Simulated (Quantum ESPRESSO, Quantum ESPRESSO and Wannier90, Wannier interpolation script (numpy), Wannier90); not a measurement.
**1T AsSI monolayer: intrinsic spin Hall effect**

Wanted: a Wannier model of 1T AsSI monolayer with spin–orbit coupling and its spin Hall conductivity.

Main program and level: Quantum ESPRESSO and Wannier90; PBE, plane waves, spinors with spin–orbit coupling; Wannier interpolation.

### Step 1. Starting point

The cell holds 3 atoms: 1 As, 1 S and 1 I. Its edges and angles: a = 3.307 Å, b = 3.307 Å, c = 15.740 Å, α = 90.0°, β = 90.0°, γ = 120.0°. own sheet built from covalent radii, 13 A of vacuum; start for a relaxation. Vacuum lies along c.

 

### Step 2. Coarse relaxation

The built sheet is only a guess, so atoms and in-plane cell are relaxed first, cheaply: no spin–orbit coupling and a coarse mesh. The height of the cell is held.

relax.in reads:

```
&control
  calculation = 'vc-relax', prefix = 'w', outdir = './tmp', pseudo_dir = './pseudo', forc_conv_thr = 2e-03, etot_conv_thr = 1e-5, nstep = 45
/
&system
  ibrav = 0, nat = 3, ntyp = 3
  ecutwfc = 76
  occupations = 'smearing', smearing = 'fd', degauss = 0.003675
/
&electrons
  conv_thr = 1e-09, mixing_beta = 0.4, electron_maxstep = 100
/
&ions
/
&cell
  cell_dofree = '2Dxy', press_conv_thr = 2.0
/
CELL_PARAMETERS angstrom
 3.3065200000 0.0000000000 0.0000000000
 -1.6532600000 2.8635300000 0.0000000000
 0.0000000000 0.0000000000 15.7400000000
ATOMIC_SPECIES
 As 1.0 As.upf
 S 1.0 S.upf
 I 1.0 I.upf
ATOMIC_POSITIONS crystal
 As 0.0000000000 0.0000000000 0.5121575700
 S 0.3333333300 0.6666666700 0.5810117100
 I 0.6666666700 0.3333333300 0.4068307200
K_POINTS automatic
 6 6 1 0 0 0
```

Launch:

```bash
> OMP_NUM_THREADS=1 mpirun -n 4 pw.x -nk 4 -in relax.in > relax.out
```

What it wrote:

```text
[excerpt: banner, timings and solver notes left out]
Program PWSCF v.7.5 starts
     bravais-lattice index     =            0
     lattice parameter (alat)  =       6.2484  a.u.
     unit-cell volume          =    1005.7134 (a.u.)^3
     number of atoms/cell      =            3
     number of atomic types    =            3
     number of electrons       =        28.00
     number of Kohn-Sham states=           18
[...]
Called by electrons:
     Called by c_bands:
     Called by *egterg:
     Called by h_psi:
                                        0.00s GPU  (    1120 calls)
     General routines
     Parallel routines
=------------------------------------------------------------------------------=
   JOB DONE.
=------------------------------------------------------------------------------=
=------------------------------------------------------------------------------=
   JOB DONE.
=------------------------------------------------------------------------------=
[key lines of the parts left out:]
!    total energy              =    -260.07863029 Ry
the Fermi energy is     1.0735 ev
convergence has been achieved in  13 iterations
```

Elapsed: 92 s, on 4 MPI ranks of Arm Neoverse V2, shared host.

Over 10 geometries the lattice constant goes from 3.307 to 3.574 Å and the thickness between the outer atoms from 2.74 to 3.46 Å; the total force ends at 0.0071 eV/Å.

### Step 3. Relaxation

A finer mesh and a tighter force limit carry the relaxation on; a new start also renews the basis for the changed cell.

relax.in reads:

```
&control
  calculation = 'vc-relax', prefix = 'w', outdir = './tmp', pseudo_dir = './pseudo', forc_conv_thr = 4e-04, etot_conv_thr = 1e-5, nstep = 45
/
&system
  ibrav = 0, nat = 3, ntyp = 3
  ecutwfc = 76
  occupations = 'smearing', smearing = 'fd', degauss = 0.003675
/
&electrons
  conv_thr = 1e-09, mixing_beta = 0.4, electron_maxstep = 100
/
&ions
/
&cell
  cell_dofree = '2Dxy', press_conv_thr = 0.5
/
CELL_PARAMETERS angstrom
 3.5737395204 0.0000000000 0.0000000000
 -1.7868697602 3.0949492112 0.0000000000
 0.0000000000 0.0000000000 15.7400000000
ATOMIC_SPECIES
 As 1.0 As.upf
 S 1.0 S.upf
 I 1.0 I.upf
ATOMIC_POSITIONS crystal
 As -0.0000000000 -0.0000000000 0.5156156071
 S 0.3333333333 0.6666666667 0.6020522214
 I 0.6666666667 0.3333333333 0.3823321715
K_POINTS automatic
 7 7 1 0 0 0
```

What it wrote:

```text
[excerpt: banner, timings and solver notes left out]
[banner, memory and clock lines left out]
     bravais-lattice index     =            0
     lattice parameter (alat)  =       6.7534  a.u.
     unit-cell volume          =    1174.8374 (a.u.)^3
     number of atoms/cell      =            3
     number of atomic types    =            3
     number of electrons       =        28.00
     number of Kohn-Sham states=           18
[...]
total   stress  (Ry/bohr**3)                   (kbar)     P=        6.49
   0.00007312  -0.00000000   0.00000000           10.76       -0.00        0.00
  -0.00000000   0.00007312   0.00000000           -0.00       10.76        0.00
   0.00000000   0.00000000  -0.00001395            0.00        0.00       -2.05
     XML data file, charge density, pseudopotentials, collected wavefunctions
                                        0.00s GPU  (     979 calls)
                                        0.00s GPU  (     979 calls)
[key lines of the parts left out:]
!    total energy              =    -260.09842863 Ry
the Fermi energy is     0.1496 ev
convergence has been achieved in  14 iterations
```

Run time: 1.9 min. Hardware: 4 MPI ranks.

Over 12 geometries the lattice constant goes from 3.574 to 3.738 Å and the thickness between the outer atoms from 3.46 to 3.32 Å; the total force ends at 0.0029 eV/Å.

### Step 4. The state with spin–orbit coupling

A spin Hall current needs spin–orbit coupling here, so the states are spinors from the start. The run fixes the density and the energy scale for the windows of the Wannier step.

scf.in reads:

```
&control
  calculation = 'scf', prefix = 'w', outdir = './tmp', pseudo_dir = './pseudo'
/
&system
  ibrav = 0, nat = 3, ntyp = 3
  ecutwfc = 57
  occupations = 'smearing', smearing = 'fd', degauss = 0.003675
  nbnd = 37
  noncolin = .true., lspinorb = .true.
/
&electrons
  conv_thr = 1e-09, mixing_beta = 0.4, mixing_mode = 'plain', electron_maxstep = 100
/
CELL_PARAMETERS angstrom
 3.73808025 0.00000000 0.00000000
 -1.86904013 3.23727246 0.00000000
 0.00000000 0.00000000 15.74000000
ATOMIC_SPECIES
 As 1.0 As.upf
 S 1.0 S.upf
 I 1.0 I.upf
ATOMIC_POSITIONS crystal
 As 0.00000000 0.00000000 0.51616770
 S 0.33333333 0.66666667 0.59740143
 I 0.66666667 0.33333333 0.38643086
K_POINTS automatic
 5 5 1 0 0 0
```

Launch:

```bash
> OMP_NUM_THREADS=1 mpirun -n 4 pw.x -nk 4 -in scf.in > scf.out
```

What it wrote:

```text
[excerpt: banner, timings and solver notes left out]
[banner, memory and clock lines left out]
     bravais-lattice index     =            0
     lattice parameter (alat)  =       7.0639  a.u.
     unit-cell volume          =    1285.3731 (a.u.)^3
     number of atoms/cell      =            3
     number of atomic types    =            3
     number of electrons       =        28.00
     number of Kohn-Sham states=           37
     kinetic-energy cutoff     =      57.0000  Ry
     charge density cutoff     =     228.0000  Ry
     scf convergence threshold =      1.0E-09
     mixing beta               =       0.4000
     number of iterations used =            8  plain     mixing
     Exchange-correlation= PBE
                           (   1   4   3   4   0   0   0)
     Non magnetic calculation with spin-orbit
     celldm(1)=   7.063948  celldm(2)=   0.000000  celldm(3)=   0.000000
     celldm(4)=   0.000000  celldm(5)=   0.000000  celldm(6)=   0.000000
     crystal axes: (cart. coord. in units of alat)
               a(1) = (   1.000000   0.000000   0.000000 )
               a(2) = (  -0.500000   0.866025   0.000000 )
               a(3) = (   0.000000   0.000000   4.210718 )
     reciprocal axes: (cart. coord. in units 2 pi/alat)
               b(1) = (  1.000000  0.577350 -0.000000 )
               b(2) = (  0.000000  1.154701  0.000000 )
               b(3) = (  0.000000 -0.000000  0.237489 )
     PseudoPot. # 1 for As read from file:
     ./pseudo/As.upf
     Pseudo is Norm-conserving + core correction, Zval = 15.0
     Generated using ONCVPSP code by D. R. Hamann
     PseudoPot. # 2 for S  read from file:
     ./pseudo/S.upf
     Pseudo is Norm-conserving + core correction, Zval =  6.0
     Generated using ONCVPSP code by D. R. Hamann
     PseudoPot. # 3 for I  read from file:
     ./pseudo/I.upf
     Pseudo is Norm-conserving + core correction, Zval =  7.0
     Generated using ONCVPSP code by D. R. Hamann
     atomic species   valence    mass     pseudopotential
     As               15.00     1.00000     As( 1.00)
     S                 6.00     1.00000     S ( 1.00)
     I                 7.00     1.00000     I ( 1.00)
      6 Sym. Ops. (no inversion) found
   Cartesian axes
     site n.     atom                  positions (alat units)
         1        As     tau(   1) = (   0.0000000   0.0000000   2.1734364  )
[... cut ...]
     total energy              =    -259.79881771 Ry
     estimated scf accuracy    <          1.1E-09 Ry
     iteration # 12     ecut=    57.00 Ry     beta= 0.40
     End of self-consistent calculation
          k = 0.0000 0.0000 0.0000 (  9377 PWs)   bands (ev):
   -37.7444 -37.7444 -37.7273 -37.7273 -37.0249 -37.0249 -37.0062 -37.0062
   -36.9942 -36.9942 -15.2757 -15.2757 -13.3596 -13.3596  -8.9546  -8.9546
    -3.2877  -3.2877  -2.8339  -2.8339  -2.7328  -2.7328  -1.5935  -1.5935
    -1.0671  -1.0671  -0.4479  -0.4479   0.8789   0.8789   1.3634   1.3634
     1.5931   1.5931   4.2694   4.2694   4.8299
          k = 0.0000 0.2309 0.0000 (  9365 PWs)   bands (ev):
   -37.7379 -37.7378 -37.7267 -37.7264 -37.0171 -37.0171 -37.0010 -37.0010
   -36.9973 -36.9973 -14.8436 -14.8395 -13.0835 -13.0815  -9.3405  -9.3301
    -4.7070  -4.6723  -3.4541  -3.4505  -3.1578  -3.0992  -2.5477  -2.3801
    -1.2491  -0.9887  -0.7615  -0.7245   1.0957   1.1367   1.9772   1.9890
     2.3446   2.4126   4.8419   4.8483   5.0936
          k = 0.0000 0.4619 0.0000 (  9338 PWs)   bands (ev):
   -37.7326 -37.7326 -37.7183 -37.7182 -37.0111 -37.0110 -36.9977 -36.9975
   -36.9865 -36.9864 -13.7092 -13.7045 -12.6535 -12.6522 -10.6091 -10.6082
    -5.7874  -5.7532  -4.3363  -4.1835  -4.0585  -4.0162  -2.7404  -2.6218
    -1.9563  -1.9156  -1.3880  -1.3770   1.3171   1.3510   2.5300   2.5431
     2.6666   2.6876   4.5749   4.5810   6.1952
          k = 0.2000 0.3464 0.0000 (  9345 PWs)   bands (ev):
   -37.7368 -37.7365 -37.7169 -37.7167 -37.0140 -37.0137 -37.0008 -37.0005
   -36.9846 -36.9844 -14.0396 -14.0340 -12.6853 -12.6828 -10.2495 -10.2417
    -5.2383  -5.2049  -5.0282  -4.9437  -3.6527  -3.3889  -3.1047  -2.6291
    -2.1260  -1.8719  -0.9996  -0.7961   1.6720   1.7164   2.3425   2.4391
     2.6553   2.6854   5.4811   5.5065   5.9113
          k = 0.2000 0.5774 0.0000 (  9326 PWs)   bands (ev):
   -37.7316 -37.7314 -37.7161 -37.7158 -37.0105 -37.0102 -36.9939 -36.9937
   -36.9863 -36.9859 -13.0578 -13.0517 -12.5412 -12.5393 -11.2229 -11.2174
    -5.7896  -5.7722  -5.2413  -5.1413  -4.3066  -4.1155  -2.9928  -2.6124
    -2.4972  -2.2452  -1.4836  -1.2288   2.0410   2.1667   2.5049   2.5716
     2.6882   2.7096   5.7267   5.7509   7.2004
     the Fermi energy is     0.2146 ev
!    total energy              =    -259.79881771 Ry
     estimated scf accuracy    <          2.6E-10 Ry
     smearing contrib. (-TS)   =      -0.00000002 Ry
     internal energy E=F+TS    =    -259.79881770 Ry
     The total energy is F=E-TS. E is the sum of the following terms:
     one-electron contribution =    -708.97567037 Ry
     hartree contribution      =     358.82080748 Ry
     xc contribution           =     -61.55568649 Ry
     ewald contribution        =     151.91173169 Ry
     convergence has been achieved in  12 iterations
     XML data file, charge density, pseudopotentials, collected wavefunctions
                                        0.00s GPU  (     120 calls)
                                        0.00s GPU  (     120 calls)
```

Run time: 32 s. Hardware: 4 MPI ranks; 2.1 min of CPU time.

This step gave:

```
Fermi energy : 0.2146 eV
```

The run, held to time reversal, converged; its Fermi energy lies at 0.21 eV on this program's zero.

### Step 5. Reference path

A path that lies mostly off the mesh serves as the test of the interpolation.

bands.in reads:

```
&control
  calculation = 'bands', prefix = 'w', outdir = './tmp', pseudo_dir = './pseudo', verbosity = 'low'
/
&system
  ibrav = 0, nat = 3, ntyp = 3
  ecutwfc = 57
  occupations = 'smearing', smearing = 'fd', degauss = 0.003675
  nbnd = 37
  noncolin = .true., lspinorb = .true.
/
&electrons
  conv_thr = 1e-09, mixing_beta = 0.4, mixing_mode = 'plain', electron_maxstep = 100, diago_full_acc = .true.
/
CELL_PARAMETERS angstrom
 3.73808025 0.00000000 0.00000000
 -1.86904013 3.23727246 0.00000000
 0.00000000 0.00000000 15.74000000
ATOMIC_SPECIES
 As 1.0 As.upf
 S 1.0 S.upf
 I 1.0 I.upf
ATOMIC_POSITIONS crystal
 As 0.00000000 0.00000000 0.51616770
 S 0.33333333 0.66666667 0.59740143
 I 0.66666667 0.33333333 0.38643086
K_POINTS crystal_b
4
 0.00000000 0.00000000 0.00000000 10
 0.50000000 0.00000000 0.00000000 10
 0.33333333 0.33333333 0.00000000 10
 0.00000000 0.00000000 0.00000000 10
```

Launch:

```bash
> OMP_NUM_THREADS=1 mpirun -n 4 pw.x -nk 4 -in bands.in > bands.out
```

What it wrote:

```text
[excerpt: banner, timings and solver notes left out]
[banner, memory and clock lines left out]
     bravais-lattice index     =            0
     lattice parameter (alat)  =       7.0639  a.u.
     unit-cell volume          =    1285.3731 (a.u.)^3
     number of atoms/cell      =            3
     number of atomic types    =            3
     number of electrons       =        28.00
     number of Kohn-Sham states=           37
     kinetic-energy cutoff     =      57.0000  Ry
     charge density cutoff     =     228.0000  Ry
     Exchange-correlation= PBE
[...]
1.5980   1.6129   4.3336   4.3344   4.8549
          k = 0.0000 0.0000 0.0000 (  9377 PWs)   bands (ev):
   -37.7444 -37.7444 -37.7273 -37.7273 -37.0249 -37.0249 -37.0063 -37.0063
   -36.9943 -36.9943 -15.2758 -15.2758 -13.3596 -13.3596  -8.9547  -8.9547
    -3.2877  -3.2877  -2.8340  -2.8340  -2.7329  -2.7329  -1.5936  -1.5936
    -1.0672  -1.0672  -0.4480  -0.4480   0.8788   0.8788   1.3633   1.3633
     1.5930   1.5930   4.2694   4.2694   4.8299
     XML data file, pseudopotentials, collected wavefunctions
                                        0.00s GPU  (     754 calls)
                                        0.00s GPU  (     754 calls)
```

It took 1.9 min on 4 MPI ranks.

### Step 6. Non-self-consistent run

This interface needs every point of a uniform mesh, without symmetry, and many empty states for the outer window.

nscf.in reads:

```
&control
  calculation = 'nscf', prefix = 'w', outdir = './tmp', pseudo_dir = './pseudo', verbosity = 'low'
/
&system
  ibrav = 0, nat = 3, ntyp = 3
  ecutwfc = 57
  occupations = 'smearing', smearing = 'fd', degauss = 0.003675
  nbnd = 91
  noncolin = .true., lspinorb = .true.
  nosym = .true., noinv = .true.
/
&electrons
  conv_thr = 1e-09, mixing_beta = 0.4, mixing_mode = 'plain', electron_maxstep = 100, diago_full_acc = .true.
/
CELL_PARAMETERS angstrom
 3.73808025 0.00000000 0.00000000
 -1.86904013 3.23727246 0.00000000
 0.00000000 0.00000000 15.74000000
ATOMIC_SPECIES
 As 1.0 As.upf
 S 1.0 S.upf
 I 1.0 I.upf
ATOMIC_POSITIONS crystal
 As 0.00000000 0.00000000 0.51616770
 S 0.33333333 0.66666667 0.59740143
 I 0.66666667 0.33333333 0.38643086
K_POINTS crystal
16
 0.0000000000 0.0000000000 0.0000000000 0.06250000
 0.0000000000 0.2500000000 0.0000000000 0.06250000
 0.0000000000 0.5000000000 0.0000000000 0.06250000
 ... (the rest of the uniform mesh)
```

Launch:

```bash
> OMP_NUM_THREADS=1 mpirun -n 4 pw.x -nk 4 -in nscf.in > nscf.out
```

What it wrote:

```text
[excerpt: banner, timings and solver notes left out]
[banner, memory and clock lines left out]
     bravais-lattice index     =            0
     lattice parameter (alat)  =       7.0639  a.u.
     unit-cell volume          =    1285.3731 (a.u.)^3
     number of atoms/cell      =            3
     number of atomic types    =            3
     number of electrons       =        28.00
     number of Kohn-Sham states=           91
     kinetic-energy cutoff     =      57.0000  Ry
     charge density cutoff     =     228.0000  Ry
[...]
11.2999  11.3107  11.5540  11.5581  11.6968  11.7016  11.7377  11.7437
    12.0780  12.0828  12.8219  12.8293  13.1626  13.1965  13.8417  13.9004
    14.1959  14.2164  14.3371  14.3655  14.9721  15.0266  15.0463  15.0563
    15.5824  15.6018  15.9226  15.9459  15.9790  16.0194  16.8004  16.8059
    17.1650  17.1952  17.8345
     the Fermi energy is     0.2153 ev
     (compare with:     0.2146 eV, computed in scf)
     XML data file, pseudopotentials, collected wavefunctions
                                        0.00s GPU  (     377 calls)
                                        0.00s GPU  (     377 calls)
```

The job ended after 3.5 min (4 MPI ranks; 14 min of CPU time).

### Step 7. Overlaps, projections and spin matrices

Overlaps between neighbouring points give spreads and the position operator; the spin matrices serve the spin current.

pw2wan.in reads:

```
&inputpp
  outdir = './tmp', prefix = 'w', seedname = 'w'
  write_mmn = .true., write_amn = .true., write_spn = .true., spn_formatted = .true.
/
```

Launch:

```bash
> OMP_NUM_THREADS=1 mpirun -n 4 pw2wannier90.x -in pw2wan.in > pw2wannier90.out
```

What it wrote:

```text
[excerpt: banner, timings and solver notes left out]
[banner, memory and clock lines left out]
     Reading nscf_save data
     ./tmp/w.save/
     IMPORTANT: XC functional enforced from input :
     Exchange-correlation= PBE
                           (   1   4   3   4   0   0   0)
     Any further DFT definition will be discarded
     Please, verify this is what you really want
     Reading collected, re-writing distributed wavefunctions
      Spin CASE ( non-collinear )
  Wannier mode is: standalone
  -----------------
  *** Reading nnkp
  -----------------
[...]
0.000000    0.000000    2.173446  1  1  1    1.000000
[... cut ...]
  *** Compute  A projections
  Number of local k points =       16
  AMN calculated
  ---------------
  *** Compute  M
  ---------------
  Number of local k points =       16
  MMN calculated
  ------------------
  *** Compute  Spin
  ------------------
  Number of local k points =       16
  SPIN calculated
  *** Orbital terms are not computed
  *** SHC terms are not computed
  ----------------
  *** Write bands
  ----------------
  *** Plot info is not printed
  *** Parity info is not printed
  ------------
  *** Stop pp
  ------------
     Internal routines:
     Internal routines:
```

Elapsed: 21 s, on 4 MPI ranks.

[end of part 1 of 2]

[Logs and program files are shortened in this print: banners, set-up blocks, solver, clock and traceback lines can be left out without a mark of their own.]

[Logs are printed without paths, hosts, clocks, repeated set-up lines and the standing remarks that a program may print on its own settings, such as how far it seeks lower states.]

[Hosts, paths, dates, database ids (printed as entryN), source tags and the programs' standing remarks are cut or masked in the printed files.]

[Where a cell is said to come from a database of computed structures, the database is the Materials Project.]

[Lattice constants of own cells that a recipe calls measured were typed without a cited source.]
